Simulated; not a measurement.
**Simulated STM of Cr monolayer on Ru(0001), started ferromagnetic**

What would an STM show on Cr monolayer on Ru(0001), started ferromagnetic at several biases?

Calculated with an electronic-structure code; plane-wave DFT, PBE, built-in PAW, in the first sound run; inputs show where later runs differ.

## Step 1: Starting point

The cell holds 10 atoms: 8 Ru and 2 Cr. Cell: a = 5.400 Å, b = 2.700 Å, c = 25.492 Å, α = 90.0°, β = 90.0°, γ = 60.0°. Vacuum lies along c.

## Step 2: Relaxing the slab

The structure is relaxed first, because levels and dipoles at a surface follow the positions of the outer atoms.

input.yaml reads:

```yaml
crystal:
  lattice:
    - [5.4, 0.0, 0.0]
    - [1.35, 2.3382685902, 0.0]
    - [0.0, 0.0, 25.4920843836]
  atoms:
    - { symbol: Ru, position: [0.0, 0.0, 0.3334368376] }
    - { symbol: Ru, position: [0.5, 0.0, 0.3334368376] }
    - { symbol: Ru, position: [0.33333333, 0.66666667, 0.4173217003] }
    - { symbol: Ru, position: [0.83333333, 0.66666667, 0.4173217003] }
    - { symbol: Ru, position: [0.0, 0.0, 0.5012065631] }
    - { symbol: Ru, position: [0.5, 0.0, 0.5012065631] }
    - { symbol: Ru, position: [0.33333333, 0.66666667, 0.5850914259] }
    - { symbol: Ru, position: [0.83333333, 0.66666667, 0.5850914259] }
    - { symbol: Cr, position: [0.0, 0.0, 0.6665631624], spin: 3.0 }
    - { symbol: Cr, position: [0.5, 0.0, 0.6665631624], spin: 3.0 }
magnetization:
  spin_polarized: true
kpoints:
  mp_grid: { grid: [6, 12, 1] }
hamiltonian:
  xc: pbe
scf:
  occupations: { method: fermi_dirac, width: 0.1 }
  convergence: { dr2_threshold: 1.0e-08 }
efield:
  axis: 3
  dipole_correction: true
  ramp_position: 0.97
  ramp_width: 0.06
relax:
  f_tol: 0.015
  max_steps: 90
  constraints: [{ sites: [0, 1, 2, 3] }]
output:
  write_potential: true
  write_density: true
  volumetric_format: npy
```

Launch:

```
$ dft run input.yaml --threads 4 --pin off --max-ram 6144MiB --backend cpu --events-out ev --progress --plain --runs-dir out
```

Numbers of over 12 decimals in the logs are rounded to 6 here.

Output:

```text
Engine: dft, aarch64-unknown-linux-gnu
Pseudopotentials: kind: paw
Pseudopotential: Ru, paw, valence charge 16, recommended cutoff 420 eV (normal), Ru.paw
Pseudopotential: Cr, paw, valence charge 14, recommended cutoff 420 eV (normal), Cr.paw
Functional definition: PBE
  parameter kappa = 0.804
  parameter beta = 0.066725
  exchange = pbe_x(kappa = kappa, mu = beta*pi^2/3)
  correlation = pbe_c(beta = beta)
Crystal: 10 atoms, lattice volume = 321.880 Å³
Basis set: ecut = 420 eV, 6291 PW (Γ), exchange–correlation on 80×40×360 points (8 copies of the dense FFT grid, shifted against one another)
Bands: 98, of which v1, the nominal top of the filled ones, is band 78 counted from 1 (77 counted from 0)
Symmetry: 4 space group operations
k-points: 25 of 72 (time reversal used)
Non-local potential: Ru, projectors of the file, l = 0: 3, l = 1: 2, l = 2: 2, l = 3: 1
Non-local potential: Cr, projectors of the file, l = 0: 3, l = 1: 2, l = 2: 3, l = 3: 1
PAW form: soft (Blöchl's): semilocal exchange-correlation on the pseudo side does not see the compensation charge
PAW one-centre angular grid: Ru, 590 points (default); XC on 64 Gauss nodes
PAW one-centre angular grid: Cr, 590 points (default); XC on 64 Gauss nodes
Initial density: superposition of atomic densities (neutral atoms: chi_scale 0, normalization atom)
Starting moments: Σ|m| = 6 μB on 2 of 10 sites
Initial wavefunctions: pseudopotential atomic-orbital guess
Functional: x = pbe(κ = 0.804, μ = 0.219515), c = pbe(β = 0.066725)
SCF iter   1: F=—  HF=-53786.899450 eV  |F-HF|=—  |Δ(HF+E_count)|=         —  Δρ=4.99e-2 (↑4.99e-2 ↓3.73e-2)  dr2=4.40e1  dr2_m=4.97e-1  M=4.591 μB ∫|m|=5.593 μB  β_m=1.00  ethr=3.10e-3  p=-0.000 e·Å  D=-6.44e-7 V/Å  ΔV_dip=0.00 eV  dr2_dipole=2.06e0  V_vac-E_F(+/−)=6.03/6.03 eV  ⟨swp⟩=7.8  Hψ=20649  notcnv=0  defer=4
Mixer restart at iter 1: flushing history
efield: sawtooth ramp at fractional position 0.9700 (set: `efield.ramp_position`, or a place that a band, a saddle search or an elastic batch's reference lends), width 0.0600; the density the first Hamiltonian is built on has a dipole p = -0.000 e·Å; the dipole correction subtracts the counter field D = -6.44e-7 V/Å, which shifts the + side's vacuum level by +0.00 eV against the − side's; the planar-averaged density in the ramp window peaks in size at 6.7e-6 e/Å³
preconditioner: auto → LDOS  [metal: Δε(μ)=0.027 eV  Ē_g=5.236 eV  σ=0.100 eV  W_gap=0.07  n_scr=62 (ndim 8)  ℏωp=18.0 eV  f_vac=0.524  D(μ)=10.49/eV (n_scr^D=62)]
spin=Collinear: LDOS preconditioning applied to the charge; magnetization (m = ρ↑ − ρ↓) channel mixes plain (no charge-response kernel on spin).
SCF iter   2: F=—  HF=-53780.785331 eV  |F-HF|=—  |Δ(HF+E_count)|=    6.11e0  Δρ=2.11e-2 (↑1.80e-2 ↓2.11e-2)  dr2=1.27e1  dr2_m=3.35e-2  M=4.579 μB ∫|m|=5.872 μB  β_m=0.39  ethr=3.10e-3  p=0.014 e·Å  D=7.66e-3 V/Å  ΔV_dip=-0.20 eV  dr2_dipole=5.83e-1  V_vac-E_F(+/−)=5.55/5.74 eV  ⟨swp⟩=2.5  Hψ=10317  notcnv=0  defer=49
density mixer auto → msr1: a metal under ldos (density of states about μ 2.42 of a free-electron gas's, 62 screened modes)
SCF iter   3: F=—  HF=-53779.619289 eV  |F-HF|=—  |Δ(HF+E_count)|=    1.17e0  Δρ=9.80e-3 (↑8.30e-3 ↓9.80e-3)  dr2=1.01e0  dr2_m=1.29e-1  M=4.399 μB ∫|m|=5.920 μB  β_m=0.53  ethr=3.10e-3  p=0.043 e·Å  D=2.40e-2 V/Å  ΔV_dip=-0.61 eV  dr2_dipole=8.06e-2  V_vac-E_F(+/−)=4.88/5.49 eV  ⟨swp⟩=2.6  Hψ=8646  notcnv=0  defer=49
SCF iter   4: F=—  HF=-53779.764256 eV  |F-HF|=—  |Δ(HF+E_count)|=   1.45e-1  Δρ=2.46e-3 (↑2.02e-3 ↓2.46e-3)  dr2=1.13e-1  dr2_m=6.14e-3  M=4.184 μB ∫|m|=5.726 μB  β_m=0.55  ethr=6.48e-4  p=0.055 e·Å  D=3.09e-2 V/Å  ΔV_dip=-0.79 eV  dr2_dipole=4.33e-2  V_vac-E_F(+/−)=4.45/5.24 eV  ⟨swp⟩=2.7  Hψ=7541  notcnv=0  defer=25
SCF iter   5: F=—  HF=-53780.848297 eV  |F-HF|=—  |Δ(HF+E_count)|=         —  Δρ=3.66e-2 (↑3.66e-2 ↓3.40e-2)  dr2=2.25e0  dr2_m=3.65e0  M=1.283 μB ∫|m|=2.434 μB  β_m=1.00  ethr=7.27e-5  p=0.056 e·Å  D=3.14e-2 V/Å  ΔV_dip=-0.80 eV  dr2_dipole=1.27e0  V_vac-E_F(+/−)=4.39/5.19 eV  ⟨swp⟩=2.0  Hψ=7002  notcnv=0  defer=25  κ⁻¹=1.1e-3(r=3)
SCF iter   6: F=—  HF=-53780.577168 eV  |F-HF|=—  |Δ(HF+E_count)|=   2.71e-1  Δρ=1.47e-2 (↑1.47e-2 ↓1.45e-2)  dr2=1.99e0  dr2_m=2.00e-1  M=1.034 μB ∫|m|=1.894 μB  β_m=0.55  ethr=3.21e-5  p=0.034 e·Å  D=1.92e-2 V/Å  ΔV_dip=-0.49 eV  dr2_dipole=1.77e-1  V_vac-E_F(+/−)=4.74/5.22 eV  ⟨swp⟩=3.6  Hψ=13157  notcnv=0  defer=25
SCF iter   7: F=—  HF=-53780.037860 eV  |F-HF|=—  |Δ(HF+E_count)|=   5.39e-1  Δρ=7.28e-3 (↑6.53e-3 ↓7.28e-3)  dr2=4.65e-1  dr2_m=1.32e-1  M=0.712 μB ∫|m|=1.458 μB  β_m=0.68  ethr=3.21e-5  p=0.033 e·Å  D=1.85e-2 V/Å  ΔV_dip=-0.47 eV  dr2_dipole=1.99e-1  V_vac-E_F(+/−)=4.76/5.23 eV  ⟨swp⟩=3.2  Hψ=13233  notcnv=0  defer=26
SCF iter   8: F=—  HF=-53780.034324 eV  |F-HF|=—  |Δ(HF+E_count)|=   3.54e-3  Δρ=4.84e-3 (↑4.57e-3 ↓4.84e-3)  dr2=1.34e-1  dr2_m=6.11e-2  M=0.663 μB ∫|m|=1.279 μB  β_m=0.84  ethr=3.21e-5  p=0.029 e·Å  D=1.61e-2 V/Å  ΔV_dip=-0.41 eV  dr2_dipole=6.53e-2  V_vac-E_F(+/−)=4.79/5.20 eV  ⟨swp⟩=2.0  Hψ=7087  notcnv=0  defer=26
SCF iter   9: F=—  HF=-53780.053802 eV  |F-HF|=—  |Δ(HF+E_count)|=   1.95e-2  Δρ=2.13e-3 (↑2.13e-3 ↓1.73e-3)  dr2=4.07e-2  dr2_m=7.26e-3  M=0.404 μB ∫|m|=0.724 μB  β_m=0.72  ethr=3.21e-5  p=0.019 e·Å  D=1.05e-2 V/Å  ΔV_dip=-0.27 eV  dr2_dipole=1.56e-3  V_vac-E_F(+/−)=4.77/5.04 eV  ⟨swp⟩=3.0  Hψ=10840  notcnv=0  defer=26
SCF iter  10: F=—  HF=-53780.046846 eV  |F-HF|=—  |Δ(HF+E_count)|=   6.96e-3  Δρ=1.47e-3 (↑1.47e-3 ↓1.37e-3)  dr2=6.64e-3  dr2_m=5.53e-3  M=0.356 μB ∫|m|=0.635 μB  β_m=0.78  ethr=2.61e-5  p=0.020 e·Å  D=1.14e-2 V/Å  ΔV_dip=-0.29 eV  dr2_dipole=6.70e-4  V_vac-E_F(+/−)=4.78/5.07 eV  ⟨swp⟩=2.2  Hψ=7660  notcnv=0  defer=26
SCF iter  11: F=—  HF=-53780.049118 eV  |F-HF|=—  |Δ(HF+E_count)|=   2.27e-3  Δρ=9.34e-4 (↑8.33e-4 ↓9.34e-4)  dr2=4.11e-3  dr2_m=1.94e-3  M=0.194 μB ∫|m|=0.342 μB  β_m=0.63  ethr=4.26e-6  p=0.019 e·Å  D=1.08e-2 V/Å  ΔV_dip=-0.28 eV  dr2_dipole=1.35e-5  V_vac-E_F(+/−)=4.80/5.08 eV  ⟨swp⟩=2.7  Hψ=8853  notcnv=0  defer=26
SCF iter  12: F=—  HF=-53780.049331 eV  |F-HF|=—  |Δ(HF+E_count)|=   2.13e-4  Δρ=3.80e-4 (↑3.80e-4 ↓3.34e-4)  dr2=3.48e-3  dr2_m=1.03e-4  M=-0.013 μB ∫|m|=0.047 μB  β_m=0.66  ethr=2.63e-6  p=0.018 e·Å  D=1.01e-2 V/Å  ΔV_dip=-0.26 eV  dr2_dipole=1.46e-3  V_vac-E_F(+/−)=4.80/5.06 eV  ⟨swp⟩=2.5  Hψ=9049  notcnv=0  defer=25
[...]
SCF iter   4: F=—  HF=-53780.190808 eV  |F-HF|=—  |Δ(HF+E_count)|=   4.52e-7  Δρ=1.08e-5 (↑9.51e-6 ↓1.08e-5)  dr2=2.17e-6  dr2_m=1.34e-7  M=-0.001 μB ∫|m|=0.002 μB  β_m=0.52  ethr=4.17e-9  p=0.027 e·Å  D=1.53e-2 V/Å  ΔV_dip=-0.39 eV  dr2_dipole=4.64e-8  V_vac-E_F(+/−)=4.69/5.08 eV  ⟨swp⟩=3.5  Hψ=10348  notcnv=0  defer=28
SCF iter   5: F=—  HF=-53780.190807 eV  |F-HF|=—  |Δ(HF+E_count)|=   1.31e-7  Δρ=4.37e-6 (↑4.37e-6 ↓3.76e-6)  dr2=7.39e-8  dr2_m=3.92e-8  M=-0.001 μB ∫|m|=0.001 μB  β_m=0.69  ethr=1.39e-9  p=0.027 e·Å  D=1.53e-2 V/Å  ΔV_dip=-0.39 eV  dr2_dipole=2.62e-8  V_vac-E_F(+/−)=4.69/5.08 eV  ⟨swp⟩=2.3  Hψ=7034  notcnv=0  defer=28
SCF iter   6: F=—  HF=-53780.190808 eV  |F-HF|=—  |Δ(HF+E_count)|=   1.80e-7  Δρ=2.83e-6 (↑2.64e-6 ↓2.83e-6)  dr2=2.50e-8  dr2_m=1.99e-8  M=-0.001 μB ∫|m|=0.001 μB  β_m=0.85  ethr=4.74e-11  p=0.027 e·Å  D=1.53e-2 V/Å  ΔV_dip=-0.39 eV  dr2_dipole=1.06e-8  V_vac-E_F(+/−)=4.69/5.08 eV  ⟨swp⟩=3.0  Hψ=9609  notcnv=0  defer=28
SCF iter   7: F=—  HF=-53780.190808 eV  |F-HF|=—  |Δ(HF+E_count)|=   5.29e-8  Δρ=2.48e-6 (↑2.48e-6 ↓1.79e-6)  dr2=2.28e-8  dr2_m=1.12e-8  M=-0.000 μB ∫|m|=0.001 μB  β_m=0.92  ethr=1.60e-11  p=0.027 e·Å  D=1.53e-2 V/Å  ΔV_dip=-0.39 eV  dr2_dipole=2.11e-9  V_vac-E_F(+/−)=4.69/5.08 eV  ⟨swp⟩=2.9  Hψ=9630  notcnv=0  defer=28
SCF iter   8: F=—  HF=-53780.190808 eV  |F-HF|=—  |Δ(HF+E_count)|=   1.18e-8  Δρ=1.53e-6 (↑1.38e-6 ↓1.53e-6)  dr2=1.31e-8  dr2_m=4.26e-9  M=-0.000 μB ∫|m|=0.000 μB  β_m=0.93  ethr=1.46e-11  p=0.027 e·Å  D=1.53e-2 V/Å  ΔV_dip=-0.39 eV  dr2_dipole=1.32e-10  V_vac-E_F(+/−)=4.69/5.08 eV  ⟨swp⟩=3.0  Hψ=10367  notcnv=0  defer=28
iter 9 did not close the SCF: its close was put off for a magnetic moment that had not settled (scf_convergence_deferred on its scf_iter line)
SCF iter   9: F=-53780.190808 eV  HF=-53780.190808 eV  |F-HF|=3.55e-9  |Δ(HF+E_count)|=  2.04e-10  Δρ=7.26e-7 (↑6.28e-7 ↓7.26e-7)  dr2=8.26e-9  dr2_m=4.15e-10  M=0.000 μB ∫|m|=0.000 μB  β_m=0.80  ethr=6.41e-12  p=0.027 e·Å  D=1.53e-2 V/Å  ΔV_dip=-0.39 eV  dr2_dipole=2.07e-10  V_vac-E_F(+/−)=4.69/5.08 eV  ⟨swp⟩=7.1  Hψ=34296  notcnv=0
SCF iter  10: F=-53780.190808 eV  HF=-53780.190808 eV  |F-HF|=1.10e-8  |Δ(HF+E_count)|=   2.21e-9  Δρ=6.04e-7 (↑6.04e-7 ↓4.51e-7)  dr2=9.16e-9  dr2_m=1.49e-10  M=0.000 μB ∫|m|=0.000 μB  ethr=5.30e-12  p=0.027 e·Å  D=1.53e-2 V/Å  ΔV_dip=-0.39 eV  dr2_dipole=2.72e-9  V_vac-E_F(+/−)=4.69/5.08 eV  ⟨swp⟩=6.2  Hψ=31616  notcnv=0
the starting moments were not kept: the SCF closed with an absolute magnetisation of 9.8e-5 μB, where they sum to 6 μB in size (2 sites). That is at most 0.1 of that sum. Measured as dr2_m measures the in/out step, that magnetisation stands 9.4e-10 eV from none, at or under the dr2_threshold of 1.0e-8 eV: it is no larger than a step whose dr2_m would equal this threshold.
SCF 5 converged in 10 iterations: F = -53780.190808 eV  dr2 = 9.16e-9
relax step   5: F+E_penalty+E_count = -53780.19080768 eV  Δ(F+E_penalty+E_count) = -7.152e-5 eV  max|allowed force component| = 2.945e-3 eV/Å  Δτ_max = 0.0027 Å  (10 SCF iters, accepted)
NSCF: frozen V_eff on 25 k-points
the band table was solved once a step of the walk had ended and its energy, with any forces and stress, was formed, with the checks that follow a solve (22056 applications of the Hamiltonian). They found nothing against the state; the energy, forces and stress were not computed again (output.eigenvalues in the input reference)
WARN: The output density's exchange-correlation potential varies sharply where the density is thin. Do not read a vacuum level from v_tot or v_xc, or from such a field of the output density. On a cell that repeats whose density bears no net charge and no dipole along the vacuum's axis use v_es (v_loc + v_h of the components); under efield.dipole_correction with no amplitude use v_es + v_field, which holds any externa [...]
SCF converged after 10 iterations
Magnetization: 0.0001 μB (78.0000 up, 78.0000 down)
Absolute magnetization: 0.0001 μB (∫|ρ↑−ρ↓|, with the PAW one-centre terms)
Spin contamination: 0.0000 ħ² per cell (⟨S²⟩ above its minimum at these occupations)
Per-site moments (μB) at R_I (Å): [(2.555231343720642e-6, 1.091587), (2.555231343720642e-6, 1.091587), (-7.796426811687212e-7, 1.087502), (-7.796426811687212e-7, 1.087502), (-1.9973460649132126e-6, 1.087502), (-1.9973460649132118e-6, 1.087502), (3.207665451002305e-6, 1.033556), (3.2076654510023043e-6, 1.033556), (1.939207467028186e-5, 1.033556), (1.9392074670281866e-5, 1.033556)]
Free energy (F): -53780.190808 eV
Harris-Foulkes:  -53780.190808 eV  (|F-HF|=1.10e-8)
Internal energy: -53779.852228 eV  (E = F + TS)
E sigma→0 (E₀):  -53780.021518 eV
Entropy (-TS):   -0.338580 eV (-33.858 meV/atom)
Fermi energy:    6.517082 eV
Dipole field:    D = 0.015254 V/Å  (p = 0.027133 e·Å, saw-weighted, corrected)
Work function:   Φ+ = 4.6926 eV   Φ− = 5.0815 eV
Levels:          The Fermi level and band energies are counted from a zero that moves with the ramp; work functions are not
--- Per-component energies (eV) ---
  E_band       = -3219.772004
  E_kinetic    = 4791.755068
  E_local      = -272742.917987  (includes V_loc(G=0)·N_el)
  E_nonlocal   = 2905.926536
  E_hartree    = 133170.933025
  E_xc         = -1797.394907
  E_vxc        = -2261.376980  (∫ρ·V_xc dr)
  E_paw        = -30077.451202  (= ΣΔE_a)
  E_vpaw       = -2255.214978  (= ΣTr[D̂ρ^β])
  E_aug_tail   = -0.000717  (compensation charges beyond the density's cutoff)
  E_efield     = 0.000207  (sawtooth field / dipole correction)
  E_vefield    = 0.182973  (∫n·V_field dr)
  E_ewald      = 109969.297749
  E_smearing   = -0.338580  (= −TS)
  E_closure    = -0.000000  (closes the sum)
  Σ components = -53780.190808   (vs F -53780.190808, Δ=0.00e0)
--- Forces (eV/Å), atoms counted from 1 ---
  atom   1  Ru    -0.00000008     0.00000005     0.62200757
  atom   2  Ru    -0.00000008     0.00000005     0.62200757
  atom   3  Ru     0.00000008    -0.00000004    -0.62211027
  atom   4  Ru     0.00000008    -0.00000004    -0.62211027
  atom   5  Ru     0.00000004    -0.00000002    -0.00142799
  atom   6  Ru     0.00000004    -0.00000002    -0.00142799
  atom   7  Ru    -0.00000004     0.00000002     0.00294537
  atom   8  Ru    -0.00000004     0.00000002     0.00294537
  atom   9  Cr    -0.00000013     0.00000008    -0.00140663
  atom  10  Cr    -0.00000013     0.00000008    -0.00140663
  max |Σ_I F_I| component: 1.61e-5 eV/Å
--- Band table (eV; the first three rows and the last of 50) ---
  k-point 0 ↑: bands = [... 74 lower, 6.0540, 6.0615, 6.2848, 6.8626, 6.8626, 6.8867, 7.2759, 7.3816, ... 16 higher]
  k-point 1 ↑: bands = [... 74 lower, 6.0212, 6.1126, 6.1833, 6.3360, 6.7288, 6.8535, 6.8586, 6.9416, ... 16 higher]
  k-point 2 ↑: bands = [... 74 lower, 5.7581, 5.9043, 6.0478, 6.0779, 6.2428, 6.3045, 6.4630, 6.8766, ... 16 higher]
  k-point 24 ↓: bands = [... 74 lower, 6.0786, 6.0786, 6.5995, 6.5995, 6.7519, 6.7519, 7.4350, 7.4350, ... 16 higher]
--- Relaxed structure (5 steps of the walk, 5 accepted, 0 SCFs on fresh bases) ---
  F+E_penalty+E_count = -53780.19080768 eV   max|allowed force component| = 2.945e-3 eV/Å
  atoms:
    - { symbol: Ru, position: [0.0, 0.0, 0.3334368376] }
    - { symbol: Ru, position: [0.5, 0, 0.3334368376] }
    - { symbol: Ru, position: [0.33333333, 0.66666667, 0.417322] }
    - { symbol: Ru, position: [0.833333, 0.666667, 0.417322] }
    - { symbol: Ru, position: [-5.703737689894547e-9, 5.703737690146782e-9, 0.500725] }
    - { symbol: Ru, position: [0.500000, 5.703737690146781e-9, 0.500725] }
    - { symbol: Ru, position: [0.333333, 0.666667, 0.588807] }
    - { symbol: Ru, position: [0.833333, 0.666667, 0.588807] }
    - { symbol: Cr, position: [-4.912073296399982e-9, 4.912073296822281e-9, 0.665757] }
    - { symbol: Cr, position: [0.500000, 4.91207329682228e-9, 0.665757] }
```

Elapsed: 5.3 min, on 4 threads of Arm Neoverse V2, shared host; peak memory 1.7 GiB.

Relaxation path:

| step | energy less that of the first step (eV) | largest force component (eV/Å) |
| --- | --- | --- |
| 1 | 0.0000 | 1.2510 |
| 2 | -0.1337 | 0.2109 |
| 3 | -0.1400 | 0.0951 |
| 4 | -0.1416 | 0.0245 |
| 5 | -0.1417 | 0.0029 |

Forces are held to the 4 operations that the run works with; a distortion that breaks them can't arise in this run.

The atoms that moved most (Å):

| atom | dx | dy | dz | length |
| --- | --- | --- | --- | --- |
| Ru7 | 0.000 | 0.000 | 0.095 | 0.095 |
| Ru8 | 0.000 | 0.000 | 0.095 | 0.095 |
| Cr10 | 0.000 | 0.000 | -0.021 | 0.021 |
| Cr9 | 0.000 | 0.000 | -0.021 | 0.021 |
| Ru5 | 0.000 | 0.000 | -0.012 | 0.012 |
| Ru6 | 0.000 | 0.000 | -0.012 | 0.012 |

This step gave:

```
energy at zero smearing        : -53780.0215 eV
work function, upper face      : 4.693 eV
work function, lower face      : 5.081 eV
dipole along the normal        : 0.02713 e·Å
step between the vacuum levels : -0.3889 eV
```

The relaxation took 5 steps and lowered the energy by 0.14 eV; the largest force on the free atoms ends at 0.0029 eV/Å.

The work function of the upper face is 4.69 eV.

[end of part 1 of 4]

[Logs are printed without paths, hosts, clocks, repeated set-up lines and the standing remarks that a program may print on its own settings, such as how far it seeks lower states.]

[Hosts, paths, dates, database ids (printed as entryN), source tags and the programs' standing remarks are cut or masked in the printed files.]
